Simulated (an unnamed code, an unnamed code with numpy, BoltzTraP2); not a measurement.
# Calculated records

```
! title: What limits the mobility in NaCuBr2 (invented, CuAu-ordered zincblende type)
! method: DFT PBE, scalar-relativistic, plane waves, PAW
! program: the unnamed code and the unnamed code with numpy post-processing
! settings of one run: cutoff 420 eV, 6×6×6 k-mesh, fixed occupations
! cost: 3 runs, 3.6 min in all on 2 threads of Arm Neoverse V2, shared host (the runs of this entry)
! notes: The structure was built from a prototype and need not be the compound’s stable phase. The continuum model cannot tell whether a carrier traps itself on a few atoms, as holes do in many halides and oxides. Two models stand side by side: the polaron model dresses the carrier and counts polar modes alone, while the relaxation-time model keeps the bare mass and adds acoustic and impurity scattering, so their mobilities need not agree. Hellwarth’s formula also reads low where kT is well under the phonon energy, by about 3kT/2ħω. These are closed-form models on parabolic, isotropic bands, good for trends. [rest of the remark cut]
! electron polaron: α = 1.46, binding 33.3 meV, Hellwarth mobility (polar modes) 70.6 cm²/Vs at 300 K
! hole polaron: α = 8.9, binding 254 meV, Hellwarth mobility (polar modes) 0.121 cm²/Vs at 300 K
! electron mobility, model, 300 K, 1e17 cm⁻³: 85.2 cm²/Vs
! electron hydrogenic level: 116 meV, effective-mass donor or acceptor, conductivity mass and static constant
! electron bohr radius: 10.6 Å
CELL_PARAMETERS angstrom
4.29655 0.00000 0.00000
0.00000 4.29655 0.00000
0.00000 0.00000 6.27692
ATOMIC_POSITIONS crystal
Na 0.00000 0.00000 0.00000
Cu 0.50000 0.50000 0.50000
Br 0.00000 0.50000 0.29435
Br 0.50000 0.00000 0.70565
```

[Launcher and loader lines and one remark on files are left out of these logs.]

[Logs are printed without paths, hosts, clocks, repeated set-up lines and the standing remarks that a program may print on its own settings, such as how far it seeks lower states.]

[Hosts, paths, dates, database ids (printed as entryN), source tags and the programs' standing remarks are cut or masked in the printed files.]
